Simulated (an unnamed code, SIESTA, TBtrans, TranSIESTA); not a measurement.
# Green-function transport: Au chain with one Pt atom in line (relaxed at zero bias, lead layers held), part 3 of 4

Which level of theory is enough for the transmission of Au chain with one Pt atom in line (relaxed at zero bias, lead layers held)? The current runs along the third cell vector; the first and last atoms are layers of the leads.

SIESTA 5.4.2, the unnamed code, TranSIESTA 5.4.2 and TBtrans 5.4.2; PBE, numerical atomic orbitals (DZP), PseudoDojo norm-conserving files converted to PSML; other levels are named step by step (the session's first sound run).

So far. Step 4 (Bulk run of the lead): SIESTA lists orbital radii in bohr. The longest on the lead's atoms, 6.13 bohr, is 3.24 Å, so two such orbitals overlap up to 6.49 Å; the nearest atoms of layers two apart are 10.40 Å apart. The projectors of the pseudopotentials let the Hamiltonian reach a little farther than the overlap. Step 5 (The junction at zero bias, case PBE, DZP): The open region is not held to a fixed charge; it ends 0.0026 electron over neutrality, which is small.

**6. T(E) at 0 V, case PBE, DZP**

This step: PBE, numerical atomic orbitals (DZP), PseudoDojo norm-conserving files converted to PSML; open system by non-equilibrium Green functions (TBtrans 5.4.2).

With the Hamiltonian fixed, the transmission follows on an energy grid along the real axis; no further self-consistency is needed.

File TBT.fdf:

```
TS.Voltage 0 eV
%block TBT.k
  1 0 0 0.0
  0 1 0 0.0
  0 0 1 0.0
%endblock TBT.k
%block TBT.Contour.line
  from -2.0125 eV to 2.0125 eV
  delta 0.025 eV
  method mid-rule
%endblock TBT.Contour.line
TBT.T.Bulk true
TBT.DOS.Gf true
TBT.T.Eig 3
TBT.Elecs.Eta 0.0001 eV
TBT.DOS.A true
TBT.Current.Orb true
%include DEV.fdf
```

Launch:

```console
$ OMP_NUM_THREADS=1 mpirun -n 2 tbtrans TBT.fdf > dzp.tbt0.out
```

Log:

```text
[set-up: chosen lines alone; mixer, timer, moment and ruler lines and repeats of a warning are left out throughout]
                           *  WELCOME TO TBtrans  *
reinit: Reading from file TBT.fdf
reinit: System Label: DEV
tbt: Number of transport k-points = 1
tbt: Electronic temperature (reference)             =  300.0000 K
tbt: No applied bias
tbt:           >> Electrodes <<
tbt: >> Left
tbt:   Chemical shift                               =    0.000000 eV
tbt:   Electronic temperature                       =  300.000000 K
tbt:   Electrode self-energy imaginary Eta          =  0.1000E-03 eV
tbt: >> Right
tbt:   Chemical shift                               =    0.000000 eV
tbt:   Electronic temperature                       =  300.000000 K
tbt:   Electrode self-energy imaginary Eta          =  0.1000E-03 eV
ts:              >> TBtrans contour <<
 Left principal cell is perfect!
 Right principal cell is perfect!
Region (5): [A]-device
  [ 4 -- 8 ]
  [ 1 -- 3 ]
  [ 4 -- 5 ]
  [ 9 -- 11 ]
  [ 7 -- 8 ]
Region (4): [TRI] device region
tbt: Estimated file size of DEV.TBT.nc: 3.866 MB
[...]
Currents (ensure entire Fermi function window):
Left -> Right, V [V] / I [A]:  0.00000     V /  0.00000     A
Left -> Right, V [V] / P [W]:  0.00000     V /  0.00000     W
```

This step gave:

| Property | Result |
| --- | --- |
| transmission at the Fermi level | 0.7573 |
| open channels of the lead | 0.9996 |
| conductance | 0.8878 G₀ |
| thermopower | 14.19 μV/K |

One spin. Table of transmission by energy, zero at the Fermi level:

| energy (eV) | transmission |
| --- | --- |
| -2.000 | 2.01 |
| -1.900 | 1.95 |
| -1.800 | 1.87 |
| -1.700 | 1.78 |
| -1.600 | 1.69 |
| -1.500 | 1.62 |
| -1.400 | 1.63 |
| -1.350 | 1.75 |
| -1.300 | 0.881 |
| -1.225 | 1.09 |
| -1.200 | 1.09 |
| -1.100 | 0.875 |
| -1.075 | 1.65 |
| -1.000 | 1.37 |
| -0.900 | 1.68 |
| -0.800 | 1.78 |
| -0.700 | 1.81 |
| -0.600 | 1.82 |
| -0.500 | 1.83 |
| -0.400 | 1.86 |
| -0.300 | 1.89 |
| -0.200 | 1.93 |
| -0.100 | 1.73 |
| 0.000 | 0.757 |
| 0.100 | 0.946 |
| 0.200 | 0.973 |
| 0.300 | 0.982 |
| 0.400 | 0.986 |
| 0.500 | 0.988 |
| 0.600 | 0.989 |
| 0.700 | 0.990 |
| 0.800 | 0.990 |
| 0.900 | 0.991 |
| 1.000 | 0.991 |
| 1.100 | 0.990 |
| 1.200 | 0.990 |
| 1.300 | 0.990 |
| 1.400 | 0.990 |
| 1.500 | 0.990 |
| 1.600 | 0.990 |
| 1.700 | 0.990 |
| 1.800 | 0.989 |
| 1.900 | 0.989 |
| 2.000 | 0.989 |

Mulliken DOS an atom, one spin over height of the atomic layer and energy from the Fermi level.

Ten even steps from '_' (0.1 states/eV) to '@' (14.2 states/eV), each cell a mean:
```
__________
__________
__________
__________
__________
__________
__________
__________
__________
__________
__________
____@@____
__________
__________
__________
..______..
--______--
..______..
__..__..__
__________
__________
__________
```
Columns: height of the atomic layer (Å) from 9.08 to 19.3; rows upwards: energy from the Fermi level (eV) from -2 to 2.

One spin. The open channels of the lead by energy, zero at the Fermi level:

| energy (eV) | open channels of the lead |
| --- | --- |
| -2.000 | 3.00 |
| -1.900 | 3.00 |
| -1.800 | 3.00 |
| -1.700 | 3.00 |
| -1.600 | 3.00 |
| -1.500 | 3.00 |
| -1.400 | 3.00 |
| -1.300 | 3.00 |
| -1.200 | 3.00 |
| -1.100 | 4.99 |
| -1.000 | 5.99 |
| -0.900 | 5.99 |
| -0.800 | 5.99 |
| -0.700 | 4.00 |
| -0.600 | 4.00 |
| -0.500 | 4.00 |
| -0.400 | 4.00 |
| -0.300 | 4.00 |
| -0.200 | 4.00 |
| -0.100 | 3.00 |
| 0.000 | 1.000 |
| 0.100 | 1.000 |
| 0.200 | 1.000 |
| 0.300 | 1.000 |
| 0.400 | 1.000 |
| 0.500 | 1.000 |
| 0.600 | 1.000 |
| 0.700 | 1.000 |
| 0.800 | 1.000 |
| 0.900 | 1.000 |
| 1.000 | 1.000 |
| 1.100 | 1.000 |
| 1.200 | 1.000 |
| 1.300 | 1.000 |
| 1.400 | 1.000 |
| 1.500 | 1.000 |
| 1.600 | 1.000 |
| 1.700 | 1.000 |
| 1.800 | 1.000 |
| 1.900 | 1.000 |
| 2.000 | 1.000 |

The density of states, device has structure finer than the step of the table below, so its rows give means over 0.2 eV, whole bins alone (the curve runs from -2 to 2 eV). Peaks (eV: height): -1.32: 18.6, -1.07: 27.7, -0.10: 51.0.

One spin; device region. The density of states, device by energy, zero at the Fermi level; means over each step:

| energy (eV) | density of states, device (states/eV) |
| --- | --- |
| -1.8 | 2.96 |
| -1.6 | 3.28 |
| -1.4 | 6.79 |
| -1.2 | 5.67 |
| -1.0 | 10.1 |
| -0.8 | 5.48 |
| -0.6 | 3.79 |
| -0.4 | 3.60 |
| -0.2 | 6.95 |
| 0.0 | 8.62 |
| 0.2 | 0.838 |
| 0.4 | 0.643 |
| 0.6 | 0.556 |
| 0.8 | 0.500 |
| 1.0 | 0.461 |
| 1.2 | 0.433 |
| 1.4 | 0.412 |
| 1.6 | 0.396 |
| 1.8 | 0.383 |

Eigenchannel transmission against energy, zero at the Fermi level:

| energy (eV) | channel 1 | channel 2 | channel 3 |
| --- | --- | --- | --- |
| -2.000 | 0.858 | 0.578 | 0.578 |
| -1.900 | 0.842 | 0.555 | 0.555 |
| -1.800 | 0.824 | 0.524 | 0.524 |
| -1.700 | 0.804 | 0.489 | 0.489 |
| -1.600 | 0.786 | 0.453 | 0.453 |
| -1.500 | 0.779 | 0.420 | 0.420 |
| -1.400 | 0.850 | 0.392 | 0.392 |
| -1.300 | 0.368 | 0.368 | 0.146 |
| -1.200 | 0.390 | 0.349 | 0.349 |
| -1.100 | 0.335 | 0.335 | 0.205 |
| -1.000 | 0.608 | 0.326 | 0.326 |
| -0.900 | 0.853 | 0.323 | 0.323 |
| -0.800 | 0.959 | 0.324 | 0.324 |
| -0.700 | 0.996 | 0.330 | 0.330 |
| -0.600 | 0.999 | 0.342 | 0.342 |
| -0.500 | 0.990 | 0.360 | 0.360 |
| -0.400 | 0.979 | 0.384 | 0.384 |
| -0.300 | 0.967 | 0.415 | 0.415 |
| -0.200 | 0.952 | 0.450 | 0.450 |
| -0.100 | 0.809 | 0.461 | 0.461 |
| 0.000 | 0.757 | 2.0e-4 | 2.0e-4 |
| 0.100 | 0.946 | 1.6e-8 | 1.6e-8 |
| 0.200 | 0.973 | 1.2e-9 | 1.2e-9 |
| 0.300 | 0.982 | 2.2e-10 | 2.2e-10 |
| 0.400 | 0.986 | 6.4e-11 | 6.4e-11 |
| 0.500 | 0.988 | 2.3e-11 | 2.3e-11 |
| 0.600 | 0.989 | 9.9e-12 | 9.9e-12 |
| 0.700 | 0.990 | 4.8e-12 | 4.8e-12 |
| 0.800 | 0.990 | 2.6e-12 | 2.6e-12 |
| 0.900 | 0.991 | 1.5e-12 | 1.5e-12 |
| 1.000 | 0.991 | 9.0e-13 | 9.0e-13 |
| 1.100 | 0.990 | 5.9e-13 | 5.9e-13 |
| 1.200 | 0.990 | 4.0e-13 | 4.0e-13 |
| 1.300 | 0.990 | 2.9e-13 | 2.9e-13 |
| 1.400 | 0.990 | 2.1e-13 | 2.1e-13 |
| 1.500 | 0.990 | 1.7e-13 | 1.7e-13 |
| 1.600 | 0.990 | 1.3e-13 | 1.3e-13 |
| 1.700 | 0.990 | 1.1e-13 | 1.1e-13 |
| 1.800 | 0.989 | 9.3e-14 | 9.3e-14 |
| 1.900 | 0.989 | 8.2e-14 | 8.2e-14 |
| 2.000 | 0.989 | 7.4e-14 | 7.4e-14 |

The conductance is 0.888 G0. That is a thermal mean; T at the Fermi level itself gives 0.757 G0. By hand: With G0 = 2e²/h = 77.48 µS, G = 0.888 × 77.48 µS = 68.8 µS, a resistance of 14.5 kΩ.

**7. The junction at zero bias, case periodic cell**

This step: PBE, numerical atomic orbitals (DZP), PseudoDojo norm-conserving files converted to PSML; periodic run of the junction (SIESTA 5.4.2).

Changed here: periodic cell. A periodic run needs no contour and no self-energies in its cycle; at zero bias it agrees with the open one where the leads screen well.

File DEV.fdf:

```
SystemLabel DEV
NumberOfAtoms 11
NumberOfSpecies 2
%block ChemicalSpeciesLabel
  1 79 Au
  2 78 Pt
%endblock ChemicalSpeciesLabel
LatticeConstant 1.0 Ang
%block LatticeVectors
  9.000000 0.000000 0.000000
  0.000000 9.000000 0.000000
  0.000000 0.000000 28.353200
%endblock LatticeVectors
AtomicCoordinatesFormat Ang
%block AtomicCoordinatesAndAtomicSpecies
  4.500000 4.500000 1.300000 1
  4.500000 4.500000 3.900000 1
  4.500000 4.500000 6.500000 1
  4.500000 4.500000 9.081425 1
  4.500000 4.500000 11.658057 1
  4.500000 4.500000 14.176600 2
  4.500000 4.500000 16.695143 1
  4.500000 4.500000 19.271775 1
  4.500000 4.500000 21.853200 1
  4.500000 4.500000 24.453200 1
  4.500000 4.500000 27.053200 1
%endblock AtomicCoordinatesAndAtomicSpecies
XC.Functional GGA
XC.Authors PBE
PAO.BasisSize DZP
PAO.EnergyShift 0.01 Ry
PAO.SplitNorm 0.15
Mesh.Cutoff 300 Ry
ElectronicTemperature 300 K
Spin non-polarized
MaxSCFIterations 200
SCF.MustConverge true
SCF.DM.Tolerance 0.0001
SCF.H.Tolerance 0.001 eV
SCF.Mixer.Method Pulay
SCF.Mixer.Weight 0.1
SCF.Mixer.History 10
WriteMullikenPop 1
%block kgrid.MonkhorstPack
  1 0 0 0.0
  0 1 0 0.0
  0 0 6 0.0
%endblock kgrid.MonkhorstPack
%block TS.Elecs
  Left
  Right
%endblock TS.Elecs
%block TS.Elec.Left
  HS ELEC.TSHS
  DM-init bulk
  chemical-potential Left
  semi-inf-direction -A3
  electrode-position 1
  bulk true
  Eta 0.0001 eV
  Out-of-core true
  tbt.Out-of-core false
%endblock TS.Elec.Left
%block TS.Elec.Right
  HS ELEC.TSHS
  DM-init bulk
  chemical-potential Right
  semi-inf-direction +A3
  electrode-position end -1
  bulk true
  Eta 0.0001 eV
  Out-of-core true
  tbt.Out-of-core false
%endblock TS.Elec.Right
%block TS.ChemPots
  Left
  Right
%endblock TS.ChemPots
%block TS.ChemPot.Left
  mu V/2
  contour.eq
    begin
      C-Left
      T-Left
    end
%endblock TS.ChemPot.Left
%block TS.Contour.C-Left
  part circle
  from -130.0 eV + V/2 to -10 kT + V/2
  points 40
  method g-legendre
%endblock TS.Contour.C-Left
%block TS.Contour.T-Left
  part tail
  from prev to inf
  points 10
  method g-fermi
%endblock TS.Contour.T-Left
%block TS.ChemPot.Right
  mu -V/2
  contour.eq
    begin
      C-Right
      T-Right
    end
%endblock TS.ChemPot.Right
%block TS.Contour.C-Right
  part circle
  from -130.0 eV - V/2 to -10 kT - V/2
  points 40
  method g-legendre
%endblock TS.Contour.C-Right
%block TS.Contour.T-Right
  part tail
  from prev to inf
  points 10
  method g-fermi
%endblock TS.Contour.T-Right
TS.Elecs.Neglect.Principal true
TS.Contours.Eq.Pole 2.5 eV
%block TS.Contours.nEq
  neq
%endblock TS.Contours.nEq
%block TS.Contour.nEq.neq
  part line
  from -|V|/2 - 5 kT to |V|/2 + 5 kT
  delta 0.02 eV
  method mid-rule
%endblock TS.Contour.nEq.neq
SaveElectrostaticPotential true
DM.UseSaveDM true
SolutionMethod diagon
TS.HS.Save true
```

Launch:

```console
$ OMP_NUM_THREADS=1 mpirun -n 2 siesta DEV.fdf > periodic.scf0.out
```

Log:

```text
[...]
initatomlists: Number of atoms, orbitals, and projectors:     11   209   282
siesta: k-grid: Number of k-points = 4
Attempting to read DM from file... Failed...
InitMesh: MESH = 96 x 96 x 300 = 2764800
[...]
iscf     Eharris(eV)        E_KS(eV)     FreeEng(eV)     dDmax    Ef(eV) dHmax(eV)
[...]
scf:   18   -43837.070995   -43837.070867   -43837.171014  0.000663 -5.182818  0.001935
   scf:   19   -43837.071044   -43837.070958   -43837.171011  0.000496 -5.183110  0.010499
   scf:   20   -43837.070869   -43837.070914   -43837.171014  0.000221 -5.183135  0.002397
   scf:   21   -43837.070883   -43837.070899   -43837.171015  0.000077 -5.183208  0.000517
[...]
SCF Convergence by DM+H criterion
max |DM_out - DM_in|         :     0.0000773754
max |H_out - H_in|      (eV) :     0.0005165717
SCF cycle converged after 21 iterations
siesta:         Total =  -43837.070899
siesta:         Fermi =      -5.183208
dhscf: Vacuum level (max, mean) =    0.231467    0.196717 eV
Job completed
```

Counted from each run's Fermi level, the end layer's on-site energies lie 0.034 eV from those of the bulk electrode, a small step on average.

**8. T(E) at 0 V, case periodic cell**

This step: PBE, numerical atomic orbitals (DZP), PseudoDojo norm-conserving files converted to PSML; Hamiltonian of the periodic cell between leads' self-energies (TBtrans 5.4.2).

Edit TBT.fdf of step 6 so:

```diff
@@ -1,2 +1,3 @@
 TS.Voltage 0 eV
+TBT.HS DEV.TSHS
 %block TBT.k
```

Launch:

```console
$ OMP_NUM_THREADS=1 mpirun -n 2 tbtrans TBT.fdf > periodic.tbt0.out
```

Log:

```text
[set-up: chosen lines alone; mixer, timer, moment and ruler lines and repeats of a warning are left out throughout]
                           *  WELCOME TO TBtrans  *
reinit: Reading from file TBT.fdf
reinit: System Label: DEV
tbt: Number of transport k-points = 1
tbt: Electronic temperature (reference)             =  300.0000 K
tbt: No applied bias
tbt:           >> Electrodes <<
tbt: >> Left
tbt:   Chemical shift                               =    0.000000 eV
tbt:   Electronic temperature                       =  300.000000 K
[...]
tbt:   Chemical shift                               =    0.000000 eV
tbt:   Electronic temperature                       =  300.000000 K
tbt:   Electrode self-energy imaginary Eta          =  0.1000E-03 eV
ts:              >> TBtrans contour <<
 Left principal cell is perfect!
 Right principal cell is perfect!
Region (5): [A]-device
  [ 4 -- 8 ]
  [ 1 -- 3 ]
  [ 4 -- 5 ]
  [ 9 -- 11 ]
  [ 7 -- 8 ]
Region (4): [TRI] device region
tbt: Estimated file size of DEV.TBT.nc: 3.866 MB
[...]
Currents (ensure entire Fermi function window):
Left -> Right, V [V] / I [A]:  0.00000     V /  0.00000     A
Left -> Right, V [V] / P [W]:  0.00000     V /  0.00000     W
```

One spin. Table of transmission by energy, zero at the Fermi level:

| energy (eV) | transmission |
| --- | --- |
| -2.000 | 2.06 |
| -1.900 | 1.99 |
| -1.800 | 1.89 |
| -1.700 | 1.80 |
| -1.600 | 1.70 |
| -1.500 | 1.62 |
| -1.400 | 1.61 |
| -1.350 | 1.73 |
| -1.300 | 0.756 |
| -1.200 | 1.09 |
| -1.100 | 0.944 |
| -1.075 | 1.65 |
| -1.000 | 1.38 |
| -0.900 | 1.71 |
| -0.800 | 1.81 |
| -0.700 | 1.84 |
| -0.600 | 1.84 |
| -0.500 | 1.84 |
| -0.400 | 1.86 |
| -0.300 | 1.89 |
| -0.225 | 1.90 |
| -0.200 | 1.90 |
| -0.100 | 1.72 |
| 0.000 | 0.695 |
| 0.100 | 0.933 |
| 0.200 | 0.963 |
| 0.300 | 0.973 |
| 0.400 | 0.978 |
| 0.500 | 0.982 |
| 0.600 | 0.984 |
| 0.700 | 0.985 |
| 0.800 | 0.987 |
| 0.900 | 0.988 |
| 1.000 | 0.989 |
| 1.100 | 0.989 |
| 1.200 | 0.990 |
| 1.300 | 0.991 |
| 1.400 | 0.991 |
| 1.500 | 0.992 |
| 1.600 | 0.992 |
| 1.700 | 0.992 |
| 1.800 | 0.993 |
| 1.900 | 0.993 |
| 2.000 | 0.993 |

The conductance is 0.816 G0, 8.1 % under that of the case PBE, DZP. That is a thermal mean; T at the Fermi level itself gives 0.695 G0.

**9. The junction at zero bias, case energy shift 0.02 Ry**

This step: PBE, numerical atomic orbitals (DZP), PseudoDojo norm-conserving files converted to PSML; open system by non-equilibrium Green functions (TranSIESTA 5.4.2).

Changed here: energy shift 0.02 Ry. The energy shift sets how far the orbitals reach: a smaller one gives longer tails, which matter for tunnelling. The electrode was run again at this level first.

Edit DEV.fdf of step 7 so:

```diff
@@ -30,3 +30,3 @@
 PAO.BasisSize DZP
-PAO.EnergyShift 0.01 Ry
+PAO.EnergyShift 0.02 Ry
 PAO.SplitNorm 0.15
@@ -37,4 +37,6 @@
 SCF.MustConverge true
-SCF.DM.Tolerance 0.0001
-SCF.H.Tolerance 0.001 eV
+SCF.DM.Tolerance 0.002
+SCF.H.Tolerance 0.03 eV
+TS.SCF.DM.Tolerance 0.0001
+TS.SCF.H.Tolerance 2.205e-04 Ry
 SCF.Mixer.Method Pulay
@@ -131,3 +133,5 @@
 DM.UseSaveDM true
-SolutionMethod diagon
-TS.HS.Save true
+SolutionMethod transiesta
+TS.Voltage 0 eV
+TS.SCF.dQ.Converge false
+TS.Contours.nEq.Eta 0.005 eV
```

Launch:

```console
$ OMP_NUM_THREADS=1 mpirun -n 2 siesta DEV.fdf > short.scf0.out
```

Log:

```text
[...]
initatomlists: Number of atoms, orbitals, and projectors:     11   209   282
siesta: k-grid: Number of k-points = 4
ts: Voltage                                         =    0.0000 Volts
Attempting to read DM, EDM from TSDE file... Failed...
Attempting to read DM from file... Failed...
InitMesh: MESH = 96 x 96 x 300 = 2764800
[...]
iscf     Eharris(eV)        E_KS(eV)     FreeEng(eV)     dDmax    Ef(eV) dHmax(eV)
[...]
ts-scf:   58   -51240.295376   -51240.294660   -51240.294660  0.000069 -4.496277  0.022298
[...]
ts-q:    93.548    56.558     0.448    56.558     0.448  0.245E-02
ts-scf:   61   -51240.300596   -51240.299718   -51240.299718  0.000084 -4.496277  0.000020
[...]
SCF Convergence by DM+H criterion
max |DM_out - DM_in|         :     0.0000843769
max |H_out - H_in|      (eV) :     0.0000201267
     Q(TS) - Q(dev)          :     0.0024511995
SCF cycle converged after 61 iterations
Total charge                  [Q]  :    208.00245
Excess charge                [dQ]  :  2.45120E-03
siesta:         Total =  -43815.449805
siesta:         Fermi =      -4.496277
dhscf: Vacuum level (max, mean) =    0.105723    0.089006 eV
Job completed
```

The open region is not held to a fixed charge; it ends 0.0024 electron over neutrality, which is small.

**10. T(E) at 0 V, case energy shift 0.02 Ry**

This step: PBE, numerical atomic orbitals (DZP), PseudoDojo norm-conserving files converted to PSML; open system by non-equilibrium Green functions (TBtrans 5.4.2).

Edit TBT.fdf of step 8 so:

```diff
@@ -1,3 +1,2 @@
 TS.Voltage 0 eV
-TBT.HS DEV.TSHS
 %block TBT.k
```

Launch:

```console
$ OMP_NUM_THREADS=1 mpirun -n 2 tbtrans TBT.fdf > short.tbt0.out
```

Log:

```text
[set-up: chosen lines alone; mixer, timer, moment and ruler lines and repeats of a warning are left out throughout]
                           *  WELCOME TO TBtrans  *
reinit: Reading from file TBT.fdf
reinit: System Label: DEV
tbt: Number of transport k-points = 1
tbt: Electronic temperature (reference)             =  300.0000 K
tbt: No applied bias
tbt:           >> Electrodes <<
tbt: >> Left
tbt:   Chemical shift                               =    0.000000 eV
tbt:   Electronic temperature                       =  300.000000 K
[...]
tbt:   Chemical shift                               =    0.000000 eV
tbt:   Electronic temperature                       =  300.000000 K
tbt:   Electrode self-energy imaginary Eta          =  0.1000E-03 eV
ts:              >> TBtrans contour <<
 Left principal cell is perfect!
 Right principal cell is perfect!
Region (5): [A]-device
  [ 4 -- 8 ]
  [ 1 -- 3 ]
  [ 4 -- 5 ]
  [ 9 -- 11 ]
  [ 7 -- 8 ]
Region (4): [TRI] device region
tbt: Estimated file size of DEV.TBT.nc: 3.615 MB
[...]
Currents (ensure entire Fermi function window):
Left -> Right, V [V] / I [A]:  0.00000     V /  0.00000     A
Left -> Right, V [V] / P [W]:  0.00000     V /  0.00000     W
```

One spin. Table of transmission by energy, zero at the Fermi level:

energy (eV), transmission and a bar from the least value:
```
   -2.000       2.08 ##############################
   -1.800       1.98 ###########################
   -1.600       1.81 #######################
   -1.400       1.82 #######################
   -1.275       1.25 #######
   -1.200       1.19 ######
   -1.125       1.74 #####################
   -1.000       1.68 ###################
   -0.800       1.91 #########################
   -0.600       1.90 #########################
   -0.400       1.95 ##########################
   -0.225       2.02 ############################
   -0.200       2.01 ############################
   -0.050       1.90 #########################
    0.000       1.37 ##########
    0.200       0.98 
    0.400       0.99 
    0.600       0.99 
    0.800       0.99 
    1.000       0.99 
    1.200       0.99 
    1.400       0.99 
    1.600       0.99 
    1.800       0.99 
    2.000       0.99
```

The conductance is 1.38 G0, 1.5 times that of the case PBE, DZP.

**11. Self-consistent junction, 0 V, case basis TZP**

This step: PBE, numerical atomic orbitals (TZP), PseudoDojo norm-conserving files converted to PSML; open system by non-equilibrium Green functions (TranSIESTA 5.4.2).

Changed here: basis TZP. A smaller basis is cheaper as a rule and a larger one more complete; the conductance shows what that is worth. The electrode was run again at this level first.

Edit DEV.fdf of step 9 so:

```diff
@@ -29,4 +29,4 @@
 XC.Authors PBE
-PAO.BasisSize DZP
-PAO.EnergyShift 0.02 Ry
+PAO.BasisSize TZP
+PAO.EnergyShift 0.01 Ry
 PAO.SplitNorm 0.15
```

Launch:

```console
$ OMP_NUM_THREADS=1 mpirun -n 2 siesta DEV.fdf > tzp.scf0.out
```

Log:

```text
[...]
initatomlists: Number of atoms, orbitals, and projectors:     11   275   282
siesta: k-grid: Number of k-points = 4
ts: Voltage                                         =    0.0000 Volts
Attempting to read DM, EDM from TSDE file... Failed...
Attempting to read DM from file... Failed...
InitMesh: MESH = 96 x 96 x 300 = 2764800
[...]
iscf     Eharris(eV)        E_KS(eV)     FreeEng(eV)     dDmax    Ef(eV) dHmax(eV)
[...]
ts-scf:   17   -51227.013001   -51227.006873   -51227.006873  0.000262 -5.291033  0.006295
[...]
ts-q:    93.556    56.551     0.450    56.551     0.450  0.636E-02
ts-scf:   20   -51227.005723   -51227.005334   -51227.005334  0.000024 -5.291033  0.001316
[...]
SCF Convergence by DM+H criterion
max |DM_out - DM_in|         :     0.0000239932
max |H_out - H_in|      (eV) :     0.0013155914
     Q(TS) - Q(dev)          :     0.0063551945
SCF cycle converged after 20 iterations
Total charge                  [Q]  :    208.00636
Excess charge                [dQ]  :  6.35519E-03
siesta:         Total =  -43838.070284
siesta:         Fermi =      -5.291033
dhscf: Vacuum level (max, mean) =    0.101854    0.067822 eV
Job completed
```

The open region is not held to a fixed charge; it ends 0.0064 electron over neutrality, which is small.

[end of part 3 of 4]

[Logs are printed without paths, hosts, clocks, repeated set-up lines and the standing remarks that a program may print on its own settings, such as how far it seeks lower states.]

[Hosts, paths, dates, database ids (printed as entryN), source tags and the programs' standing remarks are cut or masked in the printed files.]

[The hand estimate by Mott's formula is printed only where it lies within 25 % of the full integral.]
